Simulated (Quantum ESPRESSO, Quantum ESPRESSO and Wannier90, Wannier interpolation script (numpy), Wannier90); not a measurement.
**Turning the moments of 1T MoFCl monolayer**

Aim: see how the Hall vector of 1T MoFCl monolayer follows the direction of the moments.

Method: PBE with U = 2 eV on Mo, plane waves, spinors with spin–orbit coupling; Wannier interpolation, in Quantum ESPRESSO and Wannier90.

## 1. Set-up

The cell holds 3 atoms: 1 Mo, 1 F and 1 Cl. Its edges and angles: a = 3.204 Å, b = 3.204 Å, c = 15.620 Å, α = 90.0°, β = 90.0°, γ = 120.0°. own sheet built from covalent radii, 13 A of vacuum; start for a relaxation. Vacuum lies along c.

 

## 2. Coarse relaxation

The built sheet is only a guess, so atoms and in-plane cell are relaxed first, cheaply: no spin–orbit coupling and a coarse mesh. The height of the cell is held.

The input, relax.in:

```
&control
  calculation = 'vc-relax', prefix = 'w', outdir = './tmp', pseudo_dir = './pseudo', forc_conv_thr = 2e-03, etot_conv_thr = 1e-5, nstep = 45
/
&system
  ibrav = 0, nat = 3, ntyp = 3
  ecutwfc = 76
  occupations = 'smearing', smearing = 'fd', degauss = 0.003675
  nspin = 2
  starting_magnetization(1) = 0.214
/
&electrons
  conv_thr = 1e-09, mixing_beta = 0.4, electron_maxstep = 100
/
&ions
/
&cell
  cell_dofree = '2Dxy', press_conv_thr = 2.0
/
CELL_PARAMETERS angstrom
 3.2036200000 0.0000000000 0.0000000000
 -1.6018100000 2.7744160000 0.0000000000
 0.0000000000 0.0000000000 15.6200000000
ATOMIC_SPECIES
 Mo 1.0 Mo.upf
 F 1.0 F.upf
 Cl 1.0 Cl.upf
ATOMIC_POSITIONS crystal
 Mo 0.0000000000 0.0000000000 0.5164421300
 F 0.3333333300 0.6666666700 0.5756303200
 Cl 0.6666666700 0.3333333300 0.4079275500
K_POINTS automatic
 6 6 1 0 0 0
HUBBARD ortho-atomic
 U Mo-4d 2.0
```

On the command line:

```console
$ OMP_NUM_THREADS=1 mpirun -n 4 pw.x -nk 4 -in relax.in > relax.out
```

Log:

```text
[excerpt: banner, timings and solver notes left out]
Program PWSCF v.7.5 starts
     bravais-lattice index     =            0
     lattice parameter (alat)  =       6.0540  a.u.
     unit-cell volume          =     936.8935 (a.u.)^3
     number of atoms/cell      =            3
     number of atomic types    =            3
     number of electrons       =        28.00
     number of Kohn-Sham states=           18
[...]
Called by h_psi:
                                        0.00s GPU  (    2504 calls)
     General routines
     Parallel routines
     Hubbard U routines
=------------------------------------------------------------------------------=
   JOB DONE.
=------------------------------------------------------------------------------=
=------------------------------------------------------------------------------=
   JOB DONE.
=------------------------------------------------------------------------------=
[key lines of the parts left out:]
!    total energy              =    -222.55011077 Ry
total magnetization       =     2.00 Bohr mag/cell
the Fermi energy is     1.0186 ev
convergence has been achieved in  16 iterations
```

Elapsed: 4.7 min, on 4 MPI ranks of Arm Neoverse V1, shared host.

Over 13 geometries the lattice constant goes from 3.204 to 3.348 Å and the thickness between the outer atoms from 2.62 to 2.70 Å; the total force ends at 0.0099 eV/Å.

## 3. Relaxation

A finer mesh and a tighter force limit carry the relaxation on; a new start also renews the basis for the changed cell.

The input, relax.in:

```
&control
  calculation = 'vc-relax', prefix = 'w', outdir = './tmp', pseudo_dir = './pseudo', forc_conv_thr = 4e-04, etot_conv_thr = 1e-5, nstep = 45
/
&system
  ibrav = 0, nat = 3, ntyp = 3
  ecutwfc = 76
  occupations = 'smearing', smearing = 'fd', degauss = 0.003675
  nspin = 2
  starting_magnetization(1) = 0.214
/
&electrons
  conv_thr = 1e-09, mixing_beta = 0.4, electron_maxstep = 100
/
&ions
/
&cell
  cell_dofree = '2Dxy', press_conv_thr = 0.5
/
CELL_PARAMETERS angstrom
 3.3479386064 0.0000000000 0.0000000000
 -1.6739693032 2.8993998834 0.0000000000
 0.0000000000 0.0000000000 15.6200000000
ATOMIC_SPECIES
 Mo 1.0 Mo.upf
 F 1.0 F.upf
 Cl 1.0 Cl.upf
ATOMIC_POSITIONS crystal
 Mo -0.0000000000 -0.0000000000 0.5081398179
 F 0.3333333333 0.6666666667 0.5822652921
 Cl 0.6666666667 0.3333333333 0.4095948900
K_POINTS automatic
 8 8 1 0 0 0
HUBBARD ortho-atomic
 U Mo-4d 2.0
```

Log:

```text
[excerpt: banner, timings and solver notes left out]
[banner, memory and clock lines left out]
     bravais-lattice index     =            0
     lattice parameter (alat)  =       6.3267  a.u.
     unit-cell volume          =    1023.2064 (a.u.)^3
     number of atoms/cell      =            3
     number of atomic types    =            3
     number of electrons       =        28.00
[...]
total   stress  (Ry/bohr**3)                   (kbar)     P=       -0.21
   0.00000083   0.00000000   0.00000000            0.12        0.00        0.00
  -0.00000000   0.00000083   0.00000000           -0.00        0.12        0.00
   0.00000000   0.00000000  -0.00000591            0.00        0.00       -0.87
     XML data file, charge density, pseudopotentials, collected wavefunctions
                                        0.00s GPU  (    2413 calls)
     Hubbard U routines
     Hubbard U routines
[key lines of the parts left out:]
!    total energy              =    -222.54982835 Ry
total magnetization       =     2.00 Bohr mag/cell
the Fermi energy is     0.8353 ev
convergence has been achieved in  16 iterations
```

Elapsed: 4.7 min, on 4 MPI ranks; 19 min of CPU time.

Over 11 geometries the lattice constant goes from 3.348 to 3.378 Å and the thickness between the outer atoms from 2.70 to 2.66 Å; the total force ends at 0.013 eV/Å.

## 4. Self-consistent run, Quantum ESPRESSO

Without spin–orbit coupling the anomalous Hall conductivity of a collinear magnet vanishes, so the run uses two-component states. It also sets the energy scale for the windows of the Wannier step. With the coupling on, the direction of the moments lowers the symmetry and decides which components may be finite.

Starting order: parallel moments, majority spin along (0.00, 0.00, 1.00).

The input, scf.in:

```
&control
  calculation = 'scf', prefix = 'w', outdir = './tmp', pseudo_dir = './pseudo'
/
&system
  ibrav = 0, nat = 3, ntyp = 3
  ecutwfc = 71
  occupations = 'smearing', smearing = 'fd', degauss = 0.003675
  nbnd = 39
  noncolin = .true., lspinorb = .true.
  starting_magnetization(1) = 0.214, angle1(1) = 0.0000, angle2(1) = 0.0000
/
&electrons
  conv_thr = 1e-09, mixing_beta = 0.4, mixing_mode = 'plain', electron_maxstep = 100
/
CELL_PARAMETERS angstrom
 3.37795127 0.00000000 0.00000000
 -1.68897563 2.92539161 0.00000000
 0.00000000 0.00000000 15.62000000
ATOMIC_SPECIES
 Mo 1.0 Mo.upf
 F 1.0 F.upf
 Cl 1.0 Cl.upf
ATOMIC_POSITIONS crystal
 Mo 0.00000000 0.00000000 0.50807699
 F 0.33333333 0.66666667 0.58102464
 Cl 0.66666667 0.33333333 0.41089838
K_POINTS automatic
 7 7 1 0 0 0
HUBBARD ortho-atomic
 U Mo-4d 2.0
```

On the command line:

```console
$ OMP_NUM_THREADS=1 mpirun -n 4 pw.x -nk 4 -in scf.in > scf.out
```

Log:

```text
[excerpt: banner, timings and solver notes left out]
[banner, memory and clock lines left out]
     bravais-lattice index     =            0
     lattice parameter (alat)  =       6.3834  a.u.
     unit-cell volume          =    1041.6337 (a.u.)^3
     number of atoms/cell      =            3
     number of atomic types    =            3
     number of electrons       =        28.00
[...]
Note: The following floating-point exceptions are signalling: IEEE_UNDERFLOW_FLAG
Note: The following floating-point exceptions are signalling: IEEE_UNDERFLOW_FLAG
Note: The following floating-point exceptions are signalling: IEEE_UNDERFLOW_FLAG
Note: The following floating-point exceptions are signalling: IEEE_UNDERFLOW_FLAG
Note: The following floating-point exceptions are signalling: IEEE_UNDERFLOW_FLAG
Note: The following floating-point exceptions are signalling: IEEE_UNDERFLOW_FLAG
[key lines of the parts left out:]
total magnetization       =    -0.00    -0.00     2.00 Bohr mag/cell
!    total energy              =    -222.53905448 Ry
the Fermi energy is     1.0455 ev
convergence has been achieved in  21 iterations
```

Elapsed: 1.8 min, on 4 MPI ranks.

Read from the output:

```yaml
fermi_energy: 1.046 eV
magnetization: 0, 0, 2 μB
absolute_magnetization: 2.03 μB
```

The run ends ferromagnetic, in the typed pattern.

## 5. Non-self-consistent run

This interface needs every point of a uniform mesh, without symmetry, and many empty states for the outer window.

The input, nscf.in:

```
&control
  calculation = 'nscf', prefix = 'w', outdir = './tmp', pseudo_dir = './pseudo', verbosity = 'low'
/
&system
  ibrav = 0, nat = 3, ntyp = 3
  ecutwfc = 71
  occupations = 'smearing', smearing = 'fd', degauss = 0.003675
  nbnd = 102
  noncolin = .true., lspinorb = .true.
  starting_magnetization(1) = 0.214, angle1(1) = 0.0000, angle2(1) = 0.0000
  nosym = .true., noinv = .true.
/
&electrons
  conv_thr = 1e-09, mixing_beta = 0.4, mixing_mode = 'plain', electron_maxstep = 100, diago_full_acc = .true.
/
CELL_PARAMETERS angstrom
 3.37795127 0.00000000 0.00000000
 -1.68897563 2.92539161 0.00000000
 0.00000000 0.00000000 15.62000000
ATOMIC_SPECIES
 Mo 1.0 Mo.upf
 F 1.0 F.upf
 Cl 1.0 Cl.upf
ATOMIC_POSITIONS crystal
 Mo 0.00000000 0.00000000 0.50807699
 F 0.33333333 0.66666667 0.58102464
 Cl 0.66666667 0.33333333 0.41089838
K_POINTS crystal
25
 0.0000000000 0.0000000000 0.0000000000 0.04000000
 0.0000000000 0.2000000000 0.0000000000 0.04000000
 0.0000000000 0.4000000000 0.0000000000 0.04000000
 ... (the rest of the uniform mesh)
HUBBARD ortho-atomic
 U Mo-4d 2.0
```

On the command line:

```console
$ OMP_NUM_THREADS=1 mpirun -n 4 pw.x -nk 4 -in nscf.in > nscf.out
```

Log:

```text
[excerpt: banner, timings and solver notes left out]
[banner, memory and clock lines left out]
     bravais-lattice index     =            0
     lattice parameter (alat)  =       6.3834  a.u.
     unit-cell volume          =    1041.6337 (a.u.)^3
     number of atoms/cell      =            3
     number of atomic types    =            3
     number of electrons       =        28.00
     number of Kohn-Sham states=          102
     kinetic-energy cutoff     =      71.0000  Ry
     charge density cutoff     =     284.0000  Ry
[...]
13.8490  13.9340  14.3813  14.4852  14.7554  14.8119  15.3175  15.4957
    15.9193  16.0480  16.3636  16.4508  16.8828  16.9199  16.9867  17.0528
    17.6154  17.8202  18.4446  18.6681  18.8869  19.0759  19.3268  19.5330
    19.7554  19.9987  20.2598  20.3918  20.4827  20.7835  21.8821  22.0493
    22.1816  22.3745  22.4463  22.6686  22.6925  22.9084
     the Fermi energy is     0.9160 ev
     (compare with:     1.0455 eV, computed in scf)
     XML data file, pseudopotentials, collected wavefunctions
                                        0.00s GPU  (     511 calls)
     Hubbard U routines
     Hubbard U routines
```

Run time: 6.9 min. Hardware: 4 MPI ranks.

## 6. The interface to Wannier90

Overlaps between neighbouring points give spreads and the position operator; the spin matrices serve the spin current.

The input, pw2wan.in:

```
&inputpp
  outdir = './tmp', prefix = 'w', seedname = 'w'
  write_mmn = .true., write_amn = .true., write_spn = .true., spn_formatted = .true.
/
```

On the command line:

```console
$ OMP_NUM_THREADS=1 mpirun -n 4 pw2wannier90.x -in pw2wan.in > pw2wannier90.out
```

Log:

```text
[excerpt: banner, timings and solver notes left out]
[banner, memory and clock lines left out]
     Reading nscf_save data
     ./tmp/w.save/
     IMPORTANT: XC functional enforced from input :
     Exchange-correlation= PBE
                           (   1   4   3   4   0   0   0)
     Any further DFT definition will be discarded
     Please, verify this is what you really want
     Reading collected, re-writing distributed wavefunctions
      Spin CASE ( non-collinear )
  Wannier mode is: standalone
  -----------------
  *** Reading nnkp
  -----------------
[...]
0.000000    0.000000    2.349415  2  1  1    1.000000
[... cut ...]
  *** Compute  A projections
  Number of local k points =       25
  AMN calculated
  ---------------
  *** Compute  M
  ---------------
  Number of local k points =       25
  MMN calculated
  ------------------
  *** Compute  Spin
  ------------------
  Number of local k points =       25
  SPIN calculated
  *** Orbital terms are not computed
  *** SHC terms are not computed
  ----------------
  *** Write bands
  ----------------
  *** Plot info is not printed
  *** Parity info is not printed
  ------------
  *** Stop pp
  ------------
     Internal routines:
     Internal routines:
```

Run time: 49 s. Hardware: 4 MPI ranks; 3.2 min of CPU time.

## 7. Subspace and localisation

Wannier90 first disentangles the subspace, then fixes the gauge.

The input, w.win:

```
num_wann = 28
num_bands = 94
exclude_bands = 1-8
dis_win_max = 21.82
dis_froz_max = 2.87
dis_num_iter = 200
dis_conv_tol = 1e-7
dis_mix_ratio = 0.8
num_iter = 200
conv_tol = 1e-6
conv_window = 4
num_print_cycles = 50
guiding_centres = true
spinors = true
spn_formatted = true
write_u_matrices = true
begin projections
f=0.000000,0.000000,0.508077:s;d
f=0.333333,0.666667,0.581025:s;p
f=0.666667,0.333333,0.410898:s;p
end projections
begin unit_cell_cart
ang
 3.37795127 0.00000000 0.00000000
 -1.68897563 2.92539161 0.00000000
 0.00000000 0.00000000 15.62000000
end unit_cell_cart
begin atoms_frac
Mo 0.00000000 0.00000000 0.50807699
F 0.33333333 0.66666667 0.58102464
Cl 0.66666667 0.33333333 0.41089838
end atoms_frac
mp_grid = 5 5 1
begin kpoints
 0.0000000000 0.0000000000 0.0000000000
 0.0000000000 0.2000000000 0.0000000000
 0.0000000000 0.4000000000 0.0000000000
 ... (the rest of the uniform mesh)
end kpoints
```

On the command line:

```console
$ OMP_NUM_THREADS=1 mpirun -n 4 wannier90.x w > wannier90.out
```

Log:

```text
[excerpt: banners, tables of k-points and intermediate centres left out]
                                    SYSTEM
                                    ------
                              Lattice Vectors (Ang)
                    a_1     3.377951   0.000000   0.000000
                    a_2    -1.688976   2.925392   0.000000
                    a_3     0.000000   0.000000  15.620000
                   Unit Cell Volume:     154.35419  (Ang^3)
                        Reciprocal-Space Vectors (Ang^-1)
                    b_1     1.860058   1.073905  -0.000000
[...]
 All done: wannier90 exiting
```

Numbers from this step:

```yaml
gauge_invariant_spread: 24.09 Å²
diagonal_spread: 0.03427 Å²
off_diagonal_spread: 3.377 Å²
total_spread: 27.50 Å²
```

Interpolated by postw90 (geninterp) along a path through the zone, the model misses the run's bands near the Fermi energy by 23 meV r.m.s. (141 meV at most).

[end of part 1 of 2]

[Logs and program files are shortened in this print: banners, set-up blocks, solver, clock and traceback lines can be left out without a mark of their own.]

[Logs are printed without paths, hosts, clocks, repeated set-up lines and the standing remarks that a program may print on its own settings, such as how far it seeks lower states.]

[Hosts, paths, dates, database ids (printed as entryN), source tags and the programs' standing remarks are cut or masked in the printed files.]

[Where a cell is said to come from a database of computed structures, the database is the Materials Project.]

[Lattice constants of own cells that a recipe calls measured were typed without a cited source.]
